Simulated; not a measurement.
# How the conductance of TaC/ZnO/TaC changes with thickness

How fast does the current through TaC/ZnO/TaC fall with each added layer? Both electrodes are TaC rock salt(111); the barrier is ZnO wurtzite(0001) (whole bilayers). In the first transport cell, after relaxation, the nearest pair of electrode and barrier is C–O at 1.50 Å, along the normal, at the lower face and C–Zn at 2.05 Å, along the normal, at the upper one. All share a net of side 3.29 Å, which strains the lower electrode by +3.9 % and the barrier by +0.0 %, against typed lattice constants near PBE's. The first steps treat the bulk electrodes alone.

Method: PBE DFT, plane waves, PAW files, in the first sound run; inputs show where later runs differ.

## 1. Set-up

It takes space group R-3m (No. 166, trigonal). Conventional cell: a = 3.290 Å, b = 3.290 Å, c = 7.550 Å, α = 90.00°, β = 90.00°, γ = 120.00°. Ta has 6 C at 2.28 Å nearest. C has 6 Ta at 2.28 Å nearest. Farther neighbours are not listed.

## 2. Layer spacing of the electrode

The electrode is held to the junction's net and relaxed along the normal; its spacing is used for the ideal lead layers.

File input.yaml:

```yaml
crystal:
  lattice:
    - [3.29, 0.0, 0.0]
    - [-1.645, 2.8492235785, 0.0]
    - [0.0, 0.0, 7.5501240728]
  atoms:
    - { symbol: Ta, position: [0.0, 0.0, 0.0] }
    - { symbol: C, position: [0.3333333333, 0.6666666667, 0.1666666667] }
    - { symbol: Ta, position: [0.6666666667, 0.3333333333, 0.3333333333] }
    - { symbol: C, position: [0.0, 0.0, 0.5] }
    - { symbol: Ta, position: [0.3333333333, 0.6666666667, 0.6666666667] }
    - { symbol: C, position: [0.6666666667, 0.3333333333, 0.8333333333] }
kpoints:
  mp_grid: { grid: [12, 12, 4] }
scf:
  occupations: { method: fermi_dirac, width: 0.1 }
  max_iter: 150
hamiltonian:
  xc: pbe
relax:
  f_tol: 0.01
  max_steps: 40
  cell: { fix: [a, b, angles] }
```

Started as:

```console
$ dft run input.yaml --threads 4 --pin off --max-ram 12288MiB --backend cpu --events-out ev --progress --plain --runs-dir out
```

Numbers of over 12 decimals in the logs are rounded to 6 here.

Log:

```text
Engine: dft, aarch64-unknown-linux-gnu
Pseudopotentials: kind: paw
Pseudopotential: Ta, paw, valence charge 13, recommended cutoff 420 eV (normal), Ta.paw
Pseudopotential: C, paw, valence charge 4, recommended cutoff 420 eV (normal), C.paw
Functional definition: PBE
  parameter kappa = 0.804
  parameter beta = 0.066725
  exchange = pbe_x(kappa = kappa, mu = beta*pi^2/3)
  correlation = pbe_c(beta = beta)
Crystal: 6 atoms, lattice volume = 70.774 Å³
Basis set: ecut = 420 eV, 1417 PW (Γ), exchange–correlation on 48×48×108 points (8 copies of the dense FFT grid, shifted against one another)
Bands: 32, of which v1, the nominal top of the filled ones, is band 26 counted from 1 (25 counted from 0)
Symmetry: 36 space group operations
Space group: R-3m (ITA 166), of the structure as read, at distance tolerance 4.1e-5 Å
k-points: 69 of 576
Non-local potential: Ta, projectors of the file, l = 0: 3, l = 1: 2, l = 2: 2, l = 3: 1
Non-local potential: C, projectors of the file, l = 0: 2, l = 1: 2, l = 2: 1
PAW form: soft (Blöchl's): semilocal exchange-correlation on the pseudo side does not see the compensation charge
PAW one-centre angular grid: Ta, 590 points (default); XC on 64 Gauss nodes
PAW one-centre angular grid: C, 110 points (default); XC on 64 Gauss nodes
Initial density: superposition of atomic densities (neutral atoms: chi_scale 0, normalization atom), corrected by the library's trained network
Initial wavefunctions: pseudopotential atomic-orbital guess
Functional: x = pbe(κ = 0.804, μ = 0.219515), c = pbe(β = 0.066725)
SCF iter   1: F=—  HF=-30552.817783 eV  |F-HF|=—  |Δ(HF+E_count)|=         —  Δρ=2.89e-3  dr2=6.79e-3  ethr=1.77e-3  ⟨swp⟩=5.0  Hψ=8995  notcnv=0
preconditioner: auto → Kerker (q_TF=auto, 2.583 Å⁻¹)  [metal: Δε(μ)=0.037 eV  Ē_g=7.929 eV  σ=0.100 eV  W_gap=0.09  n_scr=24 (ndim 8)  ℏωp=22.9 eV  f_vac=0.000  D(μ)=2.03/eV (n_scr^D=10)]
SCF iter   2: F=—  HF=-30552.816380 eV  |F-HF|=—  |Δ(HF+E_count)|=   1.40e-3  Δρ=1.16e-3  dr2=6.28e-4  ethr=1.33e-5  ⟨swp⟩=2.3  Hψ=3826  notcnv=0
SCF iter   3: F=—  HF=-30552.816534 eV  |F-HF|=—  |Δ(HF+E_count)|=   1.55e-4  Δρ=4.78e-4  dr2=7.91e-5  ethr=1.23e-6  ⟨swp⟩=2.0  Hψ=2911  notcnv=0
SCF iter   4: F=—  HF=-30552.816596 eV  |F-HF|=—  |Δ(HF+E_count)|=   6.13e-5  Δρ=5.84e-5  dr2=2.35e-6  ethr=1.55e-7  ⟨swp⟩=2.3  Hψ=3116  notcnv=0
SCF iter   5: F=—  HF=-30552.816596 eV  |F-HF|=—  |Δ(HF+E_count)|=   3.09e-7  Δρ=1.74e-5  dr2=1.62e-7  ethr=4.60e-9  ⟨swp⟩=2.0  Hψ=3106  notcnv=0
SCF iter   6: F=-30552.816596 eV  HF=-30552.816596 eV  |F-HF|=2.92e-9  |Δ(HF+E_count)|=   1.23e-8  Δρ=3.25e-6  dr2=6.03e-9  ethr=1.96e-10  ⟨swp⟩=4.0  Hψ=6988  notcnv=0
SCF 1 converged in 6 iterations: F = -30552.816596 eV  dr2 = 6.03e-9
  greatest PAW one-centre occupation: 0.999 electrons in one spin orbital (limit 2), on the Ta atom at site 4 (counted from 0), in its partial waves of l = 0
relax step   1: F+E_penalty+E_count = -30552.81659598 eV  Δ(F+E_penalty+E_count) = +0.000e0 eV  max|allowed force component| = 1.192e-26 eV/Å  Δτ_max = 0.0000 Å  P = -14.630 GPa  Ω = 70.774 Å³  fix = [a, b, alpha, beta, gamma]  reactions: a -21.667, b -21.667 GPa  (6 SCF iters, dr2 threshold 1.00e-7 eV, accepted)
Crystal: 6 atoms, lattice volume = 70.581 Å³
Initial density: handed on by an earlier stage of this run
Initial wavefunctions: those handed on with the density
iter 1 solved again at ethr=3.95e-7 eV; its pass at ethr=3.10e-3 eV (dr2=2.02e-4 eV) is discarded
SCF iter   1: F=—  HF=-30552.816804 eV  |F-HF|=—  |Δ(HF+E_count)|=         —  Δρ=4.72e-4  dr2=1.80e-4  ethr=3.95e-7  ⟨swp⟩=2.6  Hψ=11292  notcnv=0
preconditioner: auto → Kerker (q_TF=auto, 2.584 Å⁻¹)  [metal: Δε(μ)=0.029 eV  Ē_g=7.927 eV  σ=0.100 eV  W_gap=0.07  n_scr=24 (ndim 8)  ℏωp=23.0 eV  f_vac=0.000  D(μ)=2.04/eV (n_scr^D=10)]
SCF iter   2: F=—  HF=-30552.816783 eV  |F-HF|=—  |Δ(HF+E_count)|=   2.07e-5  Δρ=1.47e-4  dr2=1.31e-5  ethr=3.53e-7  ⟨swp⟩=2.0  Hψ=3089  notcnv=0
SCF iter   3: F=—  HF=-30552.816780 eV  |F-HF|=—  |Δ(HF+E_count)|=   2.54e-6  Δρ=5.87e-5  dr2=1.95e-6  ethr=2.56e-8  ⟨swp⟩=2.0  Hψ=3010  notcnv=0
SCF iter   4: F=-30552.816780 eV  HF=-30552.816780 eV  |F-HF|=2.35e-9  |Δ(HF+E_count)|=   4.20e-7  Δρ=8.07e-6  dr2=3.18e-8  ethr=1.18e-9  ⟨swp⟩=4.8  Hψ=7426  notcnv=0
SCF 2 converged in 4 iterations: F = -30552.816780 eV  dr2 = 3.18e-8
relax step   2: F+E_penalty+E_count = -30552.81677996 eV  Δ(F+E_penalty+E_count) = -1.840e-4 eV  max|allowed force component| = 1.873e-26 eV/Å  Δτ_max = 0.0000 Å  P = -13.892 GPa  Ω = 70.581 Å³  energy of the carried Pulay correction = +3.311e-4 eV  fix = [a, b, alpha, beta, gamma]  (4 SCF iters, dr2 threshold 6.00e-7 eV, rejected (line search))
Crystal: 6 atoms, lattice volume = 70.695 Å³
iter 1 solved again at ethr=1.38e-7 eV; its pass at ethr=3.10e-3 eV (dr2=7.05e-5 eV) is discarded
SCF iter   1: F=—  HF=-30552.816864 eV  |F-HF|=—  |Δ(HF+E_count)|=         —  Δρ=2.81e-4  dr2=6.33e-5  ethr=1.38e-7  ⟨swp⟩=2.6  Hψ=11288  notcnv=0
preconditioner: auto → Kerker (q_TF=auto, 2.584 Å⁻¹)  [metal: Δε(μ)=0.041 eV  Ē_g=7.916 eV  σ=0.100 eV  W_gap=0.10  n_scr=24 (ndim 8)  ℏωp=22.9 eV  f_vac=0.000  D(μ)=2.04/eV (n_scr^D=10)]
SCF iter   2: F=—  HF=-30552.816870 eV  |F-HF|=—  |Δ(HF+E_count)|=   6.04e-6  Δρ=8.56e-5  dr2=4.30e-6  ethr=1.24e-7  ⟨swp⟩=2.0  Hψ=3089  notcnv=0
SCF iter   3: F=—  HF=-30552.816869 eV  |F-HF|=—  |Δ(HF+E_count)|=   9.66e-7  Δρ=3.35e-5  dr2=6.09e-7  ethr=8.43e-9  ⟨swp⟩=2.0  Hψ=3044  notcnv=0
SCF iter   4: F=—  HF=-30552.816869 eV  |F-HF|=—  |Δ(HF+E_count)|=   1.27e-7  Δρ=4.50e-6  dr2=9.93e-9  ethr=1.19e-9  ⟨swp⟩=2.9  Hψ=4130  notcnv=0
SCF iter   5: F=—  HF=-30552.816869 eV  |F-HF|=—  |Δ(HF+E_count)|=   1.00e-9  Δρ=8.05e-7  dr2=3.89e-10  ethr=1.95e-11  ⟨swp⟩=2.4  Hψ=3000  notcnv=0
SCF iter   6: F=-30552.816869 eV  HF=-30552.816869 eV  |F-HF|=2.91e-11  |Δ(HF+E_count)|=  4.00e-11  Δρ=1.69e-7  dr2=1.68e-11  ethr=1.00e-12  ⟨swp⟩=5.0  Hψ=7385  notcnv=0
SCF 3 converged in 6 iterations: F = -30552.816869 eV  dr2 = 1.68e-11
relax step   3: F+E_penalty+E_count = -30552.81686889 eV  Δ(F+E_penalty+E_count) = -2.729e-4 eV  max|allowed force component| = 3.364e-27 eV/Å  Δτ_max = 0.0000 Å  P = -14.329 GPa  Ω = 70.695 Å³  energy of the carried Pulay correction = +1.354e-4 eV  fix = [a, b, alpha, beta, gamma]  reactions: a -21.493, b -21.493 GPa  (6 SCF iters, accepted)
Initial wavefunctions: pseudopotential atomic-orbital guess (no wavefunctions were taken with the density)
iter 1 solved again at ethr=2.80e-8 eV; its pass at ethr=3.10e-3 eV (dr2=1.43e-5 eV) is discarded
SCF iter   1: F=—  HF=-30552.816749 eV  |F-HF|=—  |Δ(HF+E_count)|=         —  Δρ=4.13e-6  dr2=1.72e-9  ethr=2.80e-8  ⟨swp⟩=3.4  Hψ=15382  notcnv=0
preconditioner: auto → Kerker (q_TF=auto, 2.584 Å⁻¹)  [metal: Δε(μ)=0.041 eV  Ē_g=7.918 eV  σ=0.100 eV  W_gap=0.10  n_scr=24 (ndim 8)  ℏωp=22.9 eV  f_vac=0.000  D(μ)=2.04/eV (n_scr^D=10)]
SCF iter   2: F=—  HF=-30552.816771 eV  |F-HF|=—  |Δ(HF+E_count)|=   2.27e-5  Δρ=2.28e-6  dr2=4.66e-10  ethr=3.37e-12  ⟨swp⟩=3.0  Hψ=4828  notcnv=0
SCF iter   3: F=-30552.816771 eV  HF=-30552.816771 eV  |F-HF|=4.00e-11  |Δ(HF+E_count)|=   1.38e-9  Δρ=2.80e-7  dr2=1.28e-11  ethr=1.00e-12  ⟨swp⟩=3.0  Hψ=8242  notcnv=0
SCF 4 converged in 3 iterations: F = -30552.816771 eV  dr2 = 1.28e-11
relax step   4: F+E_penalty+E_count = -30552.81677146 eV  Δ(F+E_penalty+E_count) = +9.743e-5 eV  max|allowed force component| = 3.334e-27 eV/Å  Δτ_max = 0.0000 Å  P = -14.331 GPa  Ω = 70.695 Å³  fix = [a, b, alpha, beta, gamma]  reactions: a -21.494, b -21.494 GPa  stress off target by 5.92e-3 GPa on what of the cell is left free  SCF on the basis re-selected at this cell (its energy is not comparable with the rows above)  (3 SCF iters)
basis re-selected at this cell: Δ(F+E_penalty+E_count) = +9.743e-5 eV, ΔP = -0.002 GPa vs the last step (what re-selecting the basis moved, of the pressure what is left beyond the Pulay correction that the steps carried, after the strain that the cell walked since its last selection, with what the two solves' SCF thresholds leave and, on support functions, any second-order correction that the steps lacked; it is no m [...]
SCF converged after 3 iterations
Free energy (F): -30552.816771 eV
Harris-Foulkes:  -30552.816771 eV  (|F-HF|=4.00e-11)
Internal energy: -30552.750143 eV  (E = F + TS)
E sigma→0 (E₀):  -30552.783457 eV
Entropy (-TS):   -0.066628 eV (-11.105 meV/atom)
Fermi energy:    18.660705 eV
--- Per-component energies (eV) ---
  E_band       = -258.226183
  E_kinetic    = 1357.426254
  E_local      = -1775.270895  (includes V_loc(G=0)·N_el)
  E_nonlocal   = 120.242030
  E_hartree    = 594.300965
  E_xc         = -800.058074
  E_vxc        = -791.634189  (∫ρ·V_xc dr)
  E_paw        = -25485.929984  (= ΣΔE_a)
  E_vpaw       = -357.591741  (= ΣTr[D̂ρ^β])
  E_aug_tail   = 0.000538  (compensation charges beyond the density's cutoff)
  E_ewald      = -4563.460977
  E_smearing   = -0.066628  (= −TS)
  E_closure    = -0.000000  (closes the sum)
  Σ components = -30552.816771   (vs F -30552.816771, Δ=0.00e0)
--- Forces (eV/Å), atoms counted from 1 ---
  atom   1  Ta     0.00000000     0.00000000     0.00000000
  atom   2  C     -0.00000000     0.00000000     0.00000000
  atom   3  Ta    -0.00000000     0.00000000     0.00000000
  atom   4  C      0.00000000     0.00000000     0.00000000
  atom   5  Ta     0.00000000     0.00000000     0.00000000
  atom   6  C     -0.00000000    -0.00000000     0.00000000
  max |Σ_I F_I| component: 4.17e-27 eV/Å
--- Stress (GPa, compression-positive) ---
      -21.493571       0.000000      -0.000000
        0.000000     -21.493571       0.000000
       -0.000000       0.000000      -0.005917
  P = ⅓ Tr σ = -14.3310 GPa (-143.310 kbar)
--- Relaxed structure (3 steps of the walk, 2 accepted, 1 SCFs on fresh bases) ---
  F+E_penalty+E_count = -30552.81677146 eV   max|allowed force component| = 3.334e-27 eV/Å   (the final SCF, on the basis selected at the relaxed cell)
  cell:  # Å, volume = 70.6952 Å³
    - [3.290000, 0, 0]
    - [-1.645000, 2.849224, 0]
    - [0, 0, 7.541666]
  atoms:
    - { symbol: Ta, position: [0, 0, 0] }
    - { symbol: C, position: [0.333333, 0.666667, 0.166667] }
    - { symbol: Ta, position: [0.666667, 0.333333, 0.333333] }
    - { symbol: C, position: [0, 0, 0.5] }
    - { symbol: Ta, position: [0.333333, 0.666667, 0.666667] }
    - { symbol: C, position: [0.666667, 0.333333, 0.833333] }
```

The job ended after 7.3 s (4 threads of Arm Neoverse V1, shared host; peak memory 0.45 GiB).

Relaxation path:

```
step  energy less that of the first step (eV)  largest force component (eV/Å)  pressure (GPa)  volume (Å³)
   1                                   0.0000                          0.0000          -14.63        70.77
   2                                  -0.0002                          0.0000          -13.89        70.58
   3                                  -0.0003                          0.0000          -14.33        70.70
  4*                                  -0.0002                          0.0000          -14.33        70.70
```

Relaxation steps marked * repeat the geometry before them on a plane-wave basis chosen anew for their cell, so energy and pressure can jump there. Relaxation step 2 was tried and not accepted.

Forces are held to the 36 operations that the run works with; a distortion that breaks them can't arise in this run.

```
conventional cell, symmetrised  before  after  change
                         a (Å)   3.290  3.290  +0.0 %
                         b (Å)   3.290  3.290  +0.0 %
                         c (Å)   7.550  7.542  -0.1 %
              volume (Å³/atom)   11.80  11.78  -0.1 %
```

The relaxed structure:

```xyz
6
Lattice="3.2900 0.0000 0.0000 -1.6450 2.8492 0.0000 0.0000 0.0000 7.5417" Properties=species:S:1:pos:R:3 pbc="T T T"
Ta    0.0000    0.0000    0.0000
C     0.0000    1.8995    1.2569
Ta    1.6450    0.9497    2.5139
C     0.0000    0.0000    3.7708
Ta    0.0000    1.8995    5.0278
C     1.6450    0.9497    6.2847
```

This step gave:

* free energy: -30552.8168 eV
* Fermi energy: 18.66 eV
* pressure: -14.33 GPa

[end of part 1 of 7]

[Logs are printed without paths, hosts, clocks, repeated set-up lines and the standing remarks that a program may print on its own settings, such as how far it seeks lower states.]

[Hosts, paths, dates, database ids (printed as entryN), source tags and the programs' standing remarks are cut or masked in the printed files.]
